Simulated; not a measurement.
# What other settings do to the phonons of BiB (model cell, started as zinc blende)

Aim: a phonon run on BiB (model cell, started as zinc blende) at the usual settings, then tests of other inputs against it.

Calculated with an electronic-structure code; DFT PBEsol, scalar-relativistic, plane waves, PAW.

The structure was built from a prototype and need not be the compound's stable phase.

In doubt: the program warns that the response may not be converged on this k-mesh (step 2), which bears on the force constants and all frequencies.

## Step 1: The structure

It takes space group F-43m (No. 216, cubic). The conventional cell has a = 5.457 Å, b = 5.457 Å, c = 5.457 Å, α = 90.00°, β = 90.00°, γ = 90.00°. Nearest to B lie 4 Bi at 2.36 Å. Bi has 4 B at 2.36 Å nearest. Farther neighbours are not listed.

## Step 2: Linear response at the zone centre

The cell comes from relaxations at this level that are not shown. The zone centre comes first: it holds the modes that light can see, as far as symmetry allows. The response to a homogeneous field gives the Born charges and the dielectric tensor, and its change with displacement the Raman tensors.

input.yaml reads:

```yaml
crystal:
  lattice:
    - [0.0, 2.7283509561, 2.7283509561]
    - [2.7283509561, 0.0, 2.7283509561]
    - [2.7283509561, 2.7283509561, 0.0]
  atoms:
    - { symbol: B, position: [0.0, 0.0, 0.0] }
    - { symbol: Bi, position: [0.25, 0.25, 0.25] }
kpoints:
  mp_grid: { grid: [20, 20, 20] }
hamiltonian:
  xc: pbesol
scf:
  occupations: { method: fixed }
output:
  eigenvalues: true
phonons:
  method: dfpt
  dielectric: true
  rigid_motions: translations
  raman: true
```

Launch:

```
dft run input.yaml --threads 4 --pin off --max-ram 7168MiB --backend cpu --events-out ev --progress --plain --runs-dir out
```

Numbers of over 12 decimals in the logs are rounded to 6 here.

The program printed:

```text
Engine: dft, x86_64-unknown-linux-gnu
Pseudopotentials: kind: paw
Pseudopotential: B, paw, valence charge 3, recommended cutoff 420 eV (normal), B.paw
Pseudopotential: Bi, paw, valence charge 15, recommended cutoff 420 eV (normal), Bi.paw
Functional definition: PBEsol
  exchange = pbesol_x
  correlation = pbesol_c
Crystal: 2 atoms, lattice volume = 40.619 Å³
Basis set: ecut = 420 eV, 821 PW (Γ), exchange–correlation on 54×54×54 points (8 copies of the dense FFT grid, shifted against one another)
Bands: 13, of which v1, the nominal top of the filled ones, is band 9 counted from 1 (8 counted from 0)
Symmetry: 24 space group operations
k-points: 1166 of 8000 (irreducible under 4 space group operations, time reversal used)
Non-local potential: B, projectors of the file, l = 0: 2, l = 1: 2, l = 2: 1
Non-local potential: Bi, projectors of the file, l = 0: 2, l = 1: 2, l = 2: 2, l = 3: 2
PAW form: soft (Blöchl's): semilocal exchange-correlation on the pseudo side does not see the compensation charge
PAW frozen core: B, regenerated for the run's functional, and the local potential with it (the file was generated under x = pbe(κ = 0.804, μ = 0.219515), c = pbe(β = 0.066725))
PAW frozen core: Bi, regenerated for the run's functional, and the local potential with it (the file was generated under x = pbe(κ = 0.804, μ = 0.219515), c = pbe(β = 0.066725))
PAW one-centre angular grid: B, 110 points (default); XC on 64 Gauss nodes
PAW one-centre angular grid: Bi, 590 points (default); XC on 64 Gauss nodes
Initial density: superposition of atomic densities (neutral atoms: chi_scale 0, normalization atom), corrected by the library's trained network
Initial wavefunctions: pseudopotential atomic-orbital guess
Functional: x = pbesol(κ = 0.804, μ = 0.123457), c = pbesol(β = 0.046)
SCF iter   1: F=—  HF=-12393.105503 eV  |F-HF|=—  |Δ(HF+E_count)|=         —  Δρ=6.50e-3  dr2=3.02e-2  ethr=1.77e-3  ⟨swp⟩=4.1  Hψ=69079  notcnv=0  defer=1815
preconditioner: auto → none  [insulator: Δε(μ)=0.435 eV  Ē_g=19.752 eV  n_scr=14 (ndim 8)  ℏωp=24.7 eV  f_vac=0.007  ε∞_Penn≈2.6]
SCF iter   2: F=—  HF=-12393.097618 eV  |F-HF|=—  |Δ(HF+E_count)|=   7.88e-3  Δρ=2.09e-3  dr2=3.02e-3  ethr=1.68e-4  ⟨swp⟩=2.1  Hψ=29196  notcnv=0  defer=2287
SCF iter   3: F=—  HF=-12393.096776 eV  |F-HF|=—  |Δ(HF+E_count)|=   8.42e-4  Δρ=6.08e-4  dr2=1.72e-4  ethr=1.68e-5  ⟨swp⟩=2.3  Hψ=22700  notcnv=0  defer=2308
SCF iter   4: F=—  HF=-12393.096851 eV  |F-HF|=—  |Δ(HF+E_count)|=   7.50e-5  Δρ=1.61e-4  dr2=9.92e-6  ethr=9.56e-7  ⟨swp⟩=2.2  Hψ=20419  notcnv=0  defer=2304
SCF iter   5: F=—  HF=-12393.096856 eV  |F-HF|=—  |Δ(HF+E_count)|=   5.35e-6  Δρ=2.07e-5  dr2=1.54e-7  ethr=5.51e-8  ⟨swp⟩=2.1  Hψ=19573  notcnv=0  defer=52
SCF iter   6: F=—  HF=-12393.096854 eV  |F-HF|=—  |Δ(HF+E_count)|=   2.04e-6  Δρ=3.84e-6  dr2=6.84e-9  ethr=8.58e-10  ⟨swp⟩=2.0  Hψ=25652  notcnv=0
SCF iter   7: F=-12393.096854 eV  HF=-12393.096854 eV  |F-HF|=2.00e-11  |Δ(HF+E_count)|=   1.22e-9  Δρ=4.51e-7  dr2=5.24e-11  ethr=1.00e-12  ⟨swp⟩=7.9  Hψ=109938  notcnv=0
SCF 1 converged in 7 iterations: F = -12393.096854 eV  dr2 = 5.24e-11
  greatest PAW one-centre occupation: 0.987 electrons in one spin orbital (limit 2), on the Bi atom at site 1 (counted from 0), in its partial waves of l = 2
NSCF: frozen V_eff on 1 k-points
DFPT response loops at Γ: preconditioner auto → none (the input reference at scf.mixing.eps_inf says where Resta's filter doesn't serve); β = 0.50; Broyden in place of MSR1
── the response to a field inside a basis, on 22×22×22 k-points: an SCF that follows is theirs, and a resumed run solves both again ──
Bands: 10, of which v1, the nominal top of the filled ones, is band 9 counted from 1 (8 counted from 0)
k-points: 1012
Initial density: handed on by an earlier stage of this run
Initial wavefunctions: pseudopotential atomic-orbital guess (no wavefunctions were taken with the density)
Eigensolver: Dense (1012 Hₖ)
SCF iter   1: F=—  HF=-12393.095517 eV  |F-HF|=—  |Δ(HF+E_count)|=         —  Δρ=8.94e-5  dr2=6.46e-7  ethr=1.00e-1
preconditioner: auto → none  [insulator: Δε(μ)=0.456 eV  Ē_g=17.313 eV  n_scr=14 (ndim 8)  ℏωp=24.7 eV  f_vac=0.002  ε∞_Penn≈3.0]
SCF iter   2: F=—  HF=-12393.095518 eV  |F-HF|=—  |Δ(HF+E_count)|=   7.19e-7  Δρ=4.23e-5  dr2=1.25e-7  ethr=3.59e-9
SCF iter   3: F=—  HF=-12393.095518 eV  |F-HF|=—  |Δ(HF+E_count)|=   2.81e-7  Δρ=7.70e-6  dr2=1.53e-8  ethr=6.96e-10
SCF iter   4: F=—  HF=-12393.095518 eV  |F-HF|=—  |Δ(HF+E_count)|=   3.95e-9  Δρ=1.61e-6  dr2=9.82e-10  ethr=8.51e-11
SCF iter   5: F=-12393.095518 eV  HF=-12393.095518 eV  |F-HF|=2.55e-11  |Δ(HF+E_count)|=  1.07e-10  Δρ=4.22e-7  dr2=3.46e-11  ethr=5.46e-12
SCF 1 converged in 5 iterations: F = -12393.095518 eV  dr2 = 3.46e-11
DFPT response loops at Γ: mixed as the last ones told, above
DFPT response loops at Γ: mixed as the last ones told, above
WARN: field response: ε∞ stands inside a basis, on 22×22×22 points; the force constants stand on the 20×20×20 k-mesh, whose period is 10.14 times the interband length at k = (0.0000, 0.0000, 0.0000), direct gap 0.441 eV, under 14: take them and everything formed from them as unconverged, and compare with a denser kpoints.mp_grid
SCF converged after 7 iterations
Free energy (F): -12393.096854 eV
Harris-Foulkes:  -12393.096854 eV  (|F-HF|=2.00e-11)
Internal energy: -12393.096854 eV  (E = F + TS)
E sigma→0 (E₀):  -12393.096854 eV
Fermi energy:    10.717318 eV
--- Per-component energies (eV) ---
  E_band       = -87.127278
  E_kinetic    = 348.711665
  E_local      = -1538.560512  (includes V_loc(G=0)·N_el)
  E_nonlocal   = 574.083969
  E_hartree    = 500.148826
  E_xc         = -179.771849
  E_vxc        = -179.363749  (∫ρ·V_xc dr)
  E_paw        = -10587.005273  (= ΣΔE_a)
  E_vpaw       = -292.295624  (= ΣTr[D̂ρ^β])
  E_aug_tail   = -0.000463  (compensation charges beyond the density's cutoff)
  E_ewald      = -1510.807681
  E_core_change = 0.104463  (= ΣΔE_core)
  E_smearing   = -0.000000  (= −TS)
  E_closure    = 0.000000  (closes the sum)
  Σ components = -12393.096854   (vs F -12393.096854, Δ=0.00e0)
--- Band table (eV; the first three rows and the last of 1166) ---
  k-point 0: bands = [... 5 lower, -3.5917, 10.7173, 10.7173, 10.7173, 11.1583, 13.5115, 13.5115, 13.5115]
  k-point 1: bands = [... 5 lower, -3.5588, 10.0515, 10.6459, 10.6459, 11.5662, 13.5908, 13.5974, 13.5974]
  k-point 2: bands = [... 5 lower, -3.4606, 9.0734, 10.4597, 10.4597, 11.8001, 13.8210, 13.8210, 13.8778]
  k-point 1165: bands = [... 5 lower, -0.4702, 3.1585, 6.0276, 6.4427, 14.0839, 14.5518, 15.8285, 16.7119]
--- Phonons (Γ-DFPT): 2 representative perturbations + reference, on 1166 of 8000 k-points (Σ response iterations 6) ---
  k mesh reduced under 4 symmetry operations, with k and −k counted as one. Each operation leaves every solved perturbation unchanged. A smaller set is not considered because the run solves the response to a homogeneous field
  ASR residual: 2.452e-4 → 0.000e0 eV/Å²; symmetrization residual: 1.056e-6 eV/Å²
  ASR residual per site (eV/Å²): 1.54e-5 2.45e-4
  Γ frequencies (cm⁻¹): 0.00 0.00 0.00 529.54 529.54 529.54
  ε∞ (high-frequency dielectric tensor):
       17.581025     0.000000    -0.000000
        0.000000    17.581025     0.000000
       -0.000000     0.000000    17.581025
  ε⁰ (static dielectric tensor: ions relaxed, cell fixed):
       18.170108     0.000000    -0.000000
        0.000000    18.170108     0.000000
       -0.000000     0.000000    18.170108
  ε⁰ − ε∞ (ionic part):
        0.589083     0.000000    -0.000000
        0.000000     0.589083    -0.000000
       -0.000000    -0.000000     0.589083
  softest optical mode at Γ: 529.54 cm⁻¹; the repairs (sum rule, projections) moved no ω² at Γ by more than (0.74 cm⁻¹)²
  Born effective charges Z* (e; rows j = field, columns β = displacement):
    site 0:
        -1.18387    0.00000    0.00000
        -0.00000   -1.18387   -0.00000
        -0.00000   -0.00000   -1.18387
    site 1:
         1.18387   -0.00000   -0.00000
         0.00000    1.18387    0.00000
         0.00000    0.00000    1.18387
  Z* charge neutrality: 2.986e-4 e pre-enforcement
  solved inside a basis spanned on kpoints, on 22×22×22 k-points transformed towards the longest dipole: ε∞ is read to err by 5.0e-2, Z* by 1.6e-2 e (field_mesh: kpoints solves on kpoints); Z* is corrected for what the basis lacks
  Raman tensors (in the event stream and the table raman_tensors.tsv): an entry may err by 2.8e-2 Å², one of the second-order susceptibility by 2.5e-1 pm/V (basis, points and sum rule); their sum over the sites missed zero by 2.222e-4 Å² ahead of its enforcement
  optical modes at Γ without the LO–TO term, one row a degenerate level:
      ω (cm⁻¹)  modes    IR ((D/Å)²/amu)  static Raman (Å⁴/amu)  depolarisation
        529.54      3             9.4378             65343.0268           0.750
  optical modes at Γ + LO–TO along q̂ = [1.0000, 0.0000, 0.0000]:
      ω (cm⁻¹)  modes    IR ((D/Å)²/amu)  static Raman (Å⁴/amu)  depolarisation
        529.54      2             6.2918             43562.0178           0.750
        538.34      1             3.1459             29795.6029           0.750
  optical modes at Γ + LO–TO along q̂ = [0.0000, 1.0000, 0.0000]:
      ω (cm⁻¹)  modes    IR ((D/Å)²/amu)  static Raman (Å⁴/amu)  depolarisation
        529.54      2             6.2918             43562.0178           0.750
        538.34      1             3.1459             29795.6029           0.750
  optical modes at Γ + LO–TO along q̂ = [0.0000, 0.0000, 1.0000]:
      ω (cm⁻¹)  modes    IR ((D/Å)²/amu)  static Raman (Å⁴/amu)  depolarisation
        529.54      2             6.2918             43562.0178           0.750
        538.34      1             3.1459             29795.6029           0.750
```

Wall time 3.9 min (4 threads of Intel Xeon 6975P-C (Granite Rapids), shared host); peak memory 3.7 GiB.

Numbers from this step:

```yaml
gap_on_the_k_mesh: 0.4409 eV
volume_per_atom: 20.31 Å³
sum_rule_residual_before_enforcement: 2.45e-4 eV/Å²
miss_of_the_charge_sum_rule: 2.99e-4 e
estimated_error_of_the_dielectric_tensor: 0.04983
estimated_error_of_the_born_charges: 0.01589 e
point_group: -43m
highest_optical_mode_at_the_zone_centre_no_lo_to_term: 529.5 cm⁻¹
lowest_optical_zone_centre_mode: 529.5 cm⁻¹
mean_high_frequency_dielectric_constant: 17.58
largest_born_charge_third_of_the_trace: -1.184 e
mean_static_dielectric_constant: 18.17
top_of_the_zone_centre_spectrum_with_the_field: 538.3 cm⁻¹
```

Without the LO-TO term. Patterns of degenerate modes are one choice out of their space. Modes at Γ, with each element's share of the kinetic energy:

| mode | frequency (cm⁻¹) | symmetry | B % | Bi % |
| --- | --- | --- | --- | --- |
| 1 | 0.0 | acoustic | 5 | 95 |
| 2 | 0.0 | acoustic | 5 | 95 |
| 3 | 0.0 | acoustic | 5 | 95 |
| 4 | 529.5 | T2 | 95 | 5 |
| 5 | 529.5 | T2 | 95 | 5 |
| 6 | 529.5 | T2 | 95 | 5 |

Displacements in mode 5 (529.5 cm⁻¹), the largest set to 1:
```
B1   0.00  1.00  0.00
Bi2  0.00 -0.05  0.00
```

Before it was imposed, the acoustic sum rule was missed by 2.5e-4 eV/Å² and the charge sum rule by 3.0e-4 e. Small misses are needed for a sound result but don't prove that mesh and cutoff are converged. The lowest optical mode is real, 530 cm⁻¹.

The log warns of the k mesh: “the force constants stand on the 20×20×20 k-mesh, whose period is 10.14 times the interband length at k = (0.0000, 0.0000, 0.0000), direct gap 0.441 eV, under 14: take them and everything formed from them as unconverged”.

## Step 3: Response at finite wavevector

Stability and thermal properties need the whole zone. Linear response on a 4×4×4 q mesh gives force constants as far as a supercell of that size would, and the tensors from the zone-centre run are typed in so that the long-range dipole term is interpolated apart.

input.yaml, the sections that differ from step 2:

```yaml
phonons:
  method: dfpt
  qmesh: [4, 4, 4]
  temperatures: { t_max: 1000, t_step: 50 }
  qpath:
    path:
      - [[0.0, 0.0, 0.0], [-0.5, -0.5, 0.0], [-0.375, -0.375, 0.25]]
      - [[-0.375, 0.0, 0.375], [0.0, 0.0, 0.0], [0.0, 0.0, 0.5], [-0.5, -0.25, 0.25], [-0.5, -0.5, 0.0]]
    npoints: 10
  non_analytic_term:
    high_frequency_dielectric_tensor: [[17.581, 0.0, 0.0], [0.0, 17.581, 0.0], [0.0, 0.0, 17.581]]
    born_effective_charges:
      - { species: B, tensor: [[-1.1839, 0.0, 0.0], [0.0, -1.1839, 0.0], [0.0, 0.0, -1.1839]] }
      - { species: Bi, tensor: [[1.1839, 0.0, 0.0], [0.0, 1.1839, 0.0], [0.0, 0.0, 1.1839]] }
    source: "zone-centre run at this cell"
# crystal, kpoints, hamiltonian, scf, output: as in step 2
```

The program printed:

```text
Warning: phonons: the dynamical matrix that this run interpolates holds no multipole term above the dipole-dipole one, and a site of this crystal is no centre of inversion, so its interpolated transverse optical and acoustic branches and sound speeds can stay off near Gamma, and the density of states and the thermodynamics with them. What a run solves at a wave vector of phonons.qpoints, Gamma apart, where the deck admits one, is free of this, and under fd what a larger phonons.supercell samples
[...]
Crystal: 2 atoms, lattice volume = 40.619 Å³
Basis set: ecut = 420 eV, 821 PW (Γ), exchange–correlation on 54×54×54 points (8 copies of the dense FFT grid, shifted against one another)
Bands: 13, of which v1, the nominal top of the filled ones, is band 9 counted from 1 (8 counted from 0)
Symmetry: 24 space group operations
k-points: 256 of 8000 (time reversal used)
[...]
SCF iter   1: F=—  HF=-12393.105526 eV  |F-HF|=—  |Δ(HF+E_count)|=         —  Δρ=6.51e-3  dr2=3.02e-2  ethr=1.77e-3  ⟨swp⟩=4.1  Hψ=15172  notcnv=0  defer=386
[...]
SCF iter   8: F=-12393.096854 eV  HF=-12393.096854 eV  |F-HF|=3.64e-12  |Δ(HF+E_count)|=  1.09e-11  Δρ=3.77e-8  dr2=3.23e-13  ethr=1.00e-12  ⟨swp⟩=8.6  Hψ=19315  notcnv=0
SCF 1 converged in 8 iterations: F = -12393.096854 eV  dr2 = 3.23e-13
[...]
NSCF: frozen V_eff on 256 k-points
[...]
DFPT response loops at q = (0, 0, 0) (fractional): preconditioner auto → none (the input reference at scf.mixing.eps_inf says where Resta's filter doesn't serve); β = 0.50; Broyden in place of MSR1
[...]
phonons.qmesh, q = [0.0000, 0.2500, -0.5000]: its response loops start from zero, take more passes and end by a threshold: the memory limit or budget leaves too little room for the subspace of the ground state's own states beside the solves, or none could be made (phonons.method)
[...]
SCF converged after 8 iterations
Free energy (F): -12393.096854 eV
[...]
Internal energy: -12393.096854 eV  (E = F + TS)
E sigma→0 (E₀):  -12393.096854 eV
Fermi energy:    10.717318 eV
[...]
--- Band table (eV; the first three rows and the last of 256) ---
  k-point 0: bands = [... 5 lower, -3.5917, 10.7173, 10.7173, 10.7173, 11.1583, 13.5115, 13.5115, 13.5115]
  k-point 1: bands = [... 5 lower, -3.5588, 10.0515, 10.6459, 10.6459, 11.5662, 13.5908, 13.5975, 13.5975]
  k-point 2: bands = [... 5 lower, -3.4606, 9.0734, 10.4597, 10.4597, 11.8001, 13.8210, 13.8210, 13.8778]
  k-point 255: bands = [... 5 lower, -0.4702, 3.1585, 6.0276, 6.4427, 14.0839, 14.5518, 15.8285, 16.7119]
--- Phonons (Γ-DFPT): 2 representative perturbations + reference (Σ response iterations 6) ---
  ASR residual: 2.531e-5 → 0.000e0 eV/Å²; symmetrization residual: 1.136e-6 eV/Å²
  ASR residual per site (eV/Å²): 5.47e-6 2.53e-5
  Γ frequencies (cm⁻¹): 0.00 0.00 0.00 529.54 529.54 529.54
--- Phonons (arbitrary-q DFPT): 8 irreducible q on the 4×4×4 mesh ---
  q = [0.0000, 0.0000, 0.0000] (star 1, of the zone-centre solve; hermiticity 2.14e-7, symmetrization 8.88e-13): -0.00 -0.00 0.00 529.54 529.54 529.54
  q = [0.0000, 0.0000, 0.2500] (star 8, 2 solved perturbations on 4200 of 8000 k-point pairs; hermiticity 1.32e-7, symmetrization 3.45e-13): 49.54 49.54 109.59 521.07 521.07 542.78
[...]
q = [0.0000, 0.2500, 0.2500] (star 6, 4 solved perturbations in 6840 linear systems a pass and spin channel, the states on 2210 of 8000 k-point pairs; hermiticity 2.82e-7, symmetrization 1.21e-13): 67.95 67.95 111.19 507.67 507.67 551.77
[...]
sum rule: each row above includes the acoustic sum rule's correction from the zone centre's row sums; it moved no ω² by more than (0.37 cm⁻¹)²
  mesh force constants: q→R imaginary residual 1.58e-18; ASR residual 2.531e-5 → 0.000e0 eV/Å²; symmetrization residual 3.553e-15 eV/Å²
  interpolated dispersion: 63 rows × 6 modes
  density of states and harmonic sums: on the 20×20×20 q-mesh, interpolated from the force constants of a 4×4×4 supercell (with the dipole–dipole term of supplied tensors)
  largest difference from the sums on the solved wave vectors: F 1.19e-2 eV, S 1.59e-5 and C_V 4.00e-6 eV/K
  zero-point energy: 0.114592 eV/cell   skipped modes (ω ≤ 0): 3   left out of the sums: 6.25e-5 of the cell's modes: C_V's classical limit lies that fraction below 3 k_B per atom; for a crystal, a wire or a layer, F and S can be off by more, and a phonons.interpolated_qmesh denser along its periods is the remedy for the sampling
```

The job ended after 10 min (4 threads; peak memory 5.9 GiB; 39 min of CPU time).

Numbers from this step:

```yaml
sum_rule_residual_before_enforcement: 2.53e-5 eV/Å²
lowest_frequency_on_the_path: 0 cm⁻¹
highest_frequency_on_the_path_or_at_a_solved_wavevector: 564.9 cm⁻¹
mean_frequency: 308.1 cm⁻¹
debye_temperature_second_moment: 695 K
logarithmic_mean_frequency: 218.5 cm⁻¹
lowest_mode_on_the_q_mesh_acoustic_modes_at_gamma_apart: 49.54 cm⁻¹
zero_point_energy_per_atom: 57.3 meV
heat_capacity_at_300_k: 19.85 J/(mol atoms K)
vibrational_entropy_at_300_k: 26.70 J/(mol atoms K)
edges_of_the_widest_gap_between_branches_on_path_and_mesh: 156.9, 489.5 cm⁻¹
```

Frequencies (cm⁻¹) solved at each irreducible wavevector; negative means imaginary. Frequencies by wavevector, by row:

| q in reciprocal lattice units | star | mode 1 | mode 2 | mode 3 | mode 4 | mode 5 | mode 6 |
| --- | --- | --- | --- | --- | --- | --- | --- |
| 0 0 0 | 1 | 0 | 0 | 0 | 529.5 | 529.5 | 529.5 |
| 0 0 0.25 | 8 | 49.5 | 49.5 | 109.6 | 521.1 | 521.1 | 542.8 |
| 0 0 -0.5 | 4 | 61.1 | 61.1 | 153.6 | 516.7 | 516.7 | 548.6 |
| 0 0.25 0.25 | 6 | 68 | 68 | 111.2 | 507.7 | 507.7 | 551.8 |
| 0 0.25 -0.5 | 24 | 78 | 102 | 137.2 | 498.6 | 502.8 | 548.4 |
| 0 0.25 -0.25 | 12 | 71.5 | 101.4 | 125.2 | 502.6 | 510 | 541.2 |
| 0 -0.5 -0.5 | 3 | 84.2 | 84.2 | 156.9 | 494.5 | 494.5 | 564.9 |
| 0.25 -0.5 -0.25 | 6 | 100.1 | 115.7 | 130.1 | 494.4 | 495 | 543.9 |

Symmetry leaves 8 wavevectors to solve. The lowest mode among them, the acoustic zeros apart, lies at q = (0, 0, 0.25) and is real, 49.5 cm⁻¹.

(Continued in part 2 of 2.)

[Logs are printed without paths, hosts, clocks, repeated set-up lines and the standing remarks that a program may print on its own settings, such as how far it seeks lower states.]

[Hosts, paths, dates, database ids (printed as entryN), source tags and the programs' standing remarks are cut or masked in the printed files.]
